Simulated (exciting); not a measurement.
## Core excitons at the Cd L₃ edge of CdS (Hawleyite)

How far do the exchange and direct terms reshape the Cd L₃ edge of CdS (Hawleyite)?

Method: X-ray absorption, core-level Bethe-Salpeter equation, exchange and statically screened direct term, Tamm-Dancoff, all-electron LAPW+lo PBE, in exciting sodium.

## (1) The starting structure

The structure is cubic, space group F-43m (No. 216). The conventional cell has a = 5.833 Å, b = 5.833 Å, c = 5.833 Å, α = 90.00°, β = 90.00°, γ = 90.00°. Cd has 4 S at 2.53 Å nearest. Nearest to S lie 4 Cd at 2.53 Å. Farther neighbours and most contacts between anions are not listed.

Structure file:

```
Cd S
1.0
     0.00000    2.91650    2.91650
     2.91650    0.00000    2.91650
     2.91650    2.91650    0.00000
Cd S
1 1
Direct
  0.00000 0.00000 0.00000
  0.75000 0.75000 0.75000
```

Differences between curves are given as r.m.s. difference over r.m.s. height.

## (2) The self-consistent potential

The species files are the program's own, with muffin-tin radii set in the input.

input.xml

```
<input>
  <title>CdS</title>
  <structure speciespath="." autormt="false" epslat="1.0e-5">
    <crystal>
      <basevect>0.0000000000 5.5113862415 5.5113862415</basevect>
      <basevect>5.5113862415 0.0000000000 5.5113862415</basevect>
      <basevect>5.5113862415 5.5113862415 0.0000000000</basevect>
    </crystal>
    <species speciesfile="Cd.xml" rmt="2.300">
      <atom coord="0.0000000000 0.0000000000 0.0000000000"/>
    </species>
    <species speciesfile="S.xml" rmt="2.300">
      <atom coord="0.7500000000 0.7500000000 0.7500000000"/>
    </species>
  </structure>
  <groundstate do="fromscratch" xctype="GGA_PBE" ngridk="4 4 4" rgkmax="7" gmaxvr="14" nempty="8" swidth="0.001" maxscl="100" epsengy="1e-5"/>
</input>
```

Run with:

```
> OMP_NUM_THREADS=1 mpirun -n 4 exciting
```

Log:

```text
EXCITING SODIUM started
********************************************************************************
* Ground-state run starting from atomic densities                              *
********************************************************************************
+ Starting initialization                                                      +
 Lattice vectors (cartesian) :
      0.0000000000      5.5113862415      5.5113862415
      5.5113862415      0.0000000000      5.5113862415
      5.5113862415      5.5113862415      0.0000000000
 Reciprocal lattice vectors (cartesian) :
     -0.5700185971      0.5700185971      0.5700185971
      0.5700185971     -0.5700185971      0.5700185971
      0.5700185971      0.5700185971     -0.5700185971
 Unit cell volume                           :     334.8208841190
 Brillouin zone volume                      :       0.7408445088
 Species :    1 (Cd)
     parameters loaded from                 :    Cd.xml
     name                                   :    cadmium
     nuclear charge                         :     -48.00000000
     electronic charge                      :      48.00000000
     atomic mass                            :  204912.71750000
     muffin-tin radius                      :       2.30000000
     # of radial points in muffin-tin       :     400
     atomic positions (lattice) :
       1 :   0.00000000  0.00000000  0.00000000
 Species :    2 (S)
     parameters loaded from                 :    S.xml
     name                                   :    sulphur
     nuclear charge                         :     -16.00000000
     electronic charge                      :      16.00000000
     atomic mass                            :   58452.74216000
     muffin-tin radius                      :       2.30000000
     # of radial points in muffin-tin       :     300
     atomic positions (lattice) :
       1 :   0.75000000  0.75000000  0.75000000
 Total number of atoms per unit cell        :       2
 Spin treatment                             :    spin-unpolarised
 Number of Bravais lattice symmetries       :      48
 Number of crystal symmetries               :      24
 k-point grid                               :       4    4    4
 Total number of k-points                   :      10
 k-point set is reduced with crystal symmetries
 R^MT_min * |G+k|_max (rgkmax)              :       7.00000000
 Species with R^MT_min                      :       1 (Cd)
 Maximum |G+k| for APW functions            :       3.04347826
 Maximum |G| for potential and density      :      14.00000000
 G-vector grid sizes                        :      36    36    36
 Total number of G-vectors                  :   15593
 Maximum angular momentum used for
     APW functions                          :       8
     computing H and O matrix elements      :       8
     potential and density                  :       8
     inner part of muffin-tin               :       2
 Total nuclear charge                       :     -64.00000000
 Total electronic charge                    :      64.00000000
 Total core charge                          :      40.00000000
 Total valence charge                       :      24.00000000
 Number of empty states                     :       8
 Total number of valence states             :      21
 Maximum Hamiltonian size                   :     185
 Maximum number of plane-waves              :     169
 Total number of local-orbitals             :      16
 Exchange-correlation type                  :      20
     Perdew-Burke-Ernzerhof, Phys. Rev. Lett. 77, 3865 (1996)
     Generalised gradient approximation (GGA)
 Smearing scheme                            :    Gaussian
 Smearing width                             :       0.00100000
 Using multisecant Broyden potential mixing
+ Ending initialization                                                        +
********************************************************************************
* Groundstate module started                                                   *
********************************************************************************
 Output level for this task is set to normal
+ Self-consistent loop started                                                 +
 Density and potential initialised from atomic data
+ SCF iteration number :    1                                                  +
 Total energy                               :     -5991.99394500
 _______________________________________________________________
 Fermi energy                               :         0.11243487
 Kinetic energy                             :      6271.57615783
 Coulomb energy                             :    -12083.10519256
 Exchange energy                            :      -177.26591185
 Correlation energy                         :        -3.19899843
 DOS at Fermi energy (states/Ha/cell)       :         0.00000000
 Electron charges :
     core                                   :        40.00000000
     core leakage                           :         0.00125043
     valence                                :        24.00000000
     interstitial                           :         3.00558135
     charge in muffin-tin spheres :
                  atom     1    Cd          :        45.81202124
                  atom     2     S          :        15.18239740
     total charge in muffin-tins            :        60.99441865
     total charge                           :        64.00000000
 Estimated fundamental gap                  :         0.06596342
        valence-band maximum at    1      0.0000  0.0000  0.0000
     conduction-band minimum at    1      0.0000  0.0000  0.0000
[... further iterations ...]
| Convergence targets achieved. Performing final SCF iteration                 +
 Total energy                               :     -5995.24779640
 _______________________________________________________________
 Fermi energy                               :         0.11443965
 Kinetic energy                             :      6268.12933426
 Coulomb energy                             :    -12082.95217760
 Exchange energy                            :      -177.22283833
 Correlation energy                         :        -3.20211472
 DOS at Fermi energy (states/Ha/cell)       :         0.00000000
 Electron charges :
     core                                   :        40.00000000
     core leakage                           :         0.00122560
     valence                                :        24.00000000
     interstitial                           :         3.17957060
     charge in muffin-tin spheres :
                  atom     1    Cd          :        45.96673912
                  atom     2     S          :        14.85369028
     total charge in muffin-tins            :        60.82042940
     total charge                           :        64.00000000
 Estimated fundamental gap                  :         0.04074083
        valence-band maximum at    1      0.0000  0.0000  0.0000
     conduction-band minimum at    1      0.0000  0.0000  0.0000
+ Self-consistent loop stopped                                                 +
 STATE.OUT is written
********************************************************************************
* Groundstate module stopped                                                   *
********************************************************************************
 Total time spent (seconds)                 :        45.11
| EXCITING SODIUM stopped                                                      =
```

It took 46 s on 4 MPI ranks of Arm Neoverse V2, shared host.

The mesh shows a gap of 1.11 eV. Core levels (Dirac, from the valence top):

```
atom  level  energy (eV)
  Cd  2s1/2      -3930.3
  Cd  2p1/2      -3658.5
  Cd  2p3/2      -3466.0
  Cd  3s1/2       -728.9
  Cd  3p1/2       -620.0
  Cd  3p3/2       -585.6
  Cd  3d3/2       -393.0
  Cd  3d5/2       -386.0
  Cd  4s1/2       -101.4
```

## (3) A richer basis for the empty states

Each species file gets more local orbitals, built from u and its energy derivative at 0.15 Ha and u at 0.9 Ha.

input.xml is that of step 2.

SPECIES.xml, added lines

```
<lo l="L">  <!-- L = 0, 1, 2 -->
  <wf matchingOrder="0" trialEnergy="0.1500" searchE="false"/>
  <wf matchingOrder="1" trialEnergy="0.1500" searchE="false"/>
  <wf matchingOrder="0" trialEnergy="0.9000" searchE="false"/>
</lo>
```

Run with:

```
> OMP_NUM_THREADS=1 mpirun -n 4 exciting
```

Log:

```text
EXCITING SODIUM started
********************************************************************************
* Ground-state run starting from atomic densities                              *
********************************************************************************
+ Starting initialization                                                      +
[... lattice and species ...]
 Spin treatment                             :    spin-unpolarised
 Number of Bravais lattice symmetries       :      48
[...]
valence-band maximum at    1      0.0000  0.0000  0.0000
     conduction-band minimum at    1      0.0000  0.0000  0.0000
+ Self-consistent loop stopped                                                 +
 STATE.OUT is written
********************************************************************************
* Groundstate module stopped                                                   *
********************************************************************************
 Total time spent (seconds)                 :        10.64
| EXCITING SODIUM stopped                                                      =
[key lines of the parts left out:]
Total energy                               :     -5995.24846025
Fermi energy                               :         0.11492912
```

The job ended after 12 s (4 MPI ranks).

Against the first ground state the total energy moves by -9 meV an atom and the gap by -0.01 eV.

(Continued in part 2 of 3.)

[Banner, clock and machine lines of the logs are left out without a mark of their own.]

[Logs are printed without paths, hosts, clocks, repeated set-up lines and the standing remarks that a program may print on its own settings, such as how far it seeks lower states.]

[Hosts, paths, dates, database ids (printed as entryN), source tags and the programs' standing remarks are cut or masked in the printed files.]
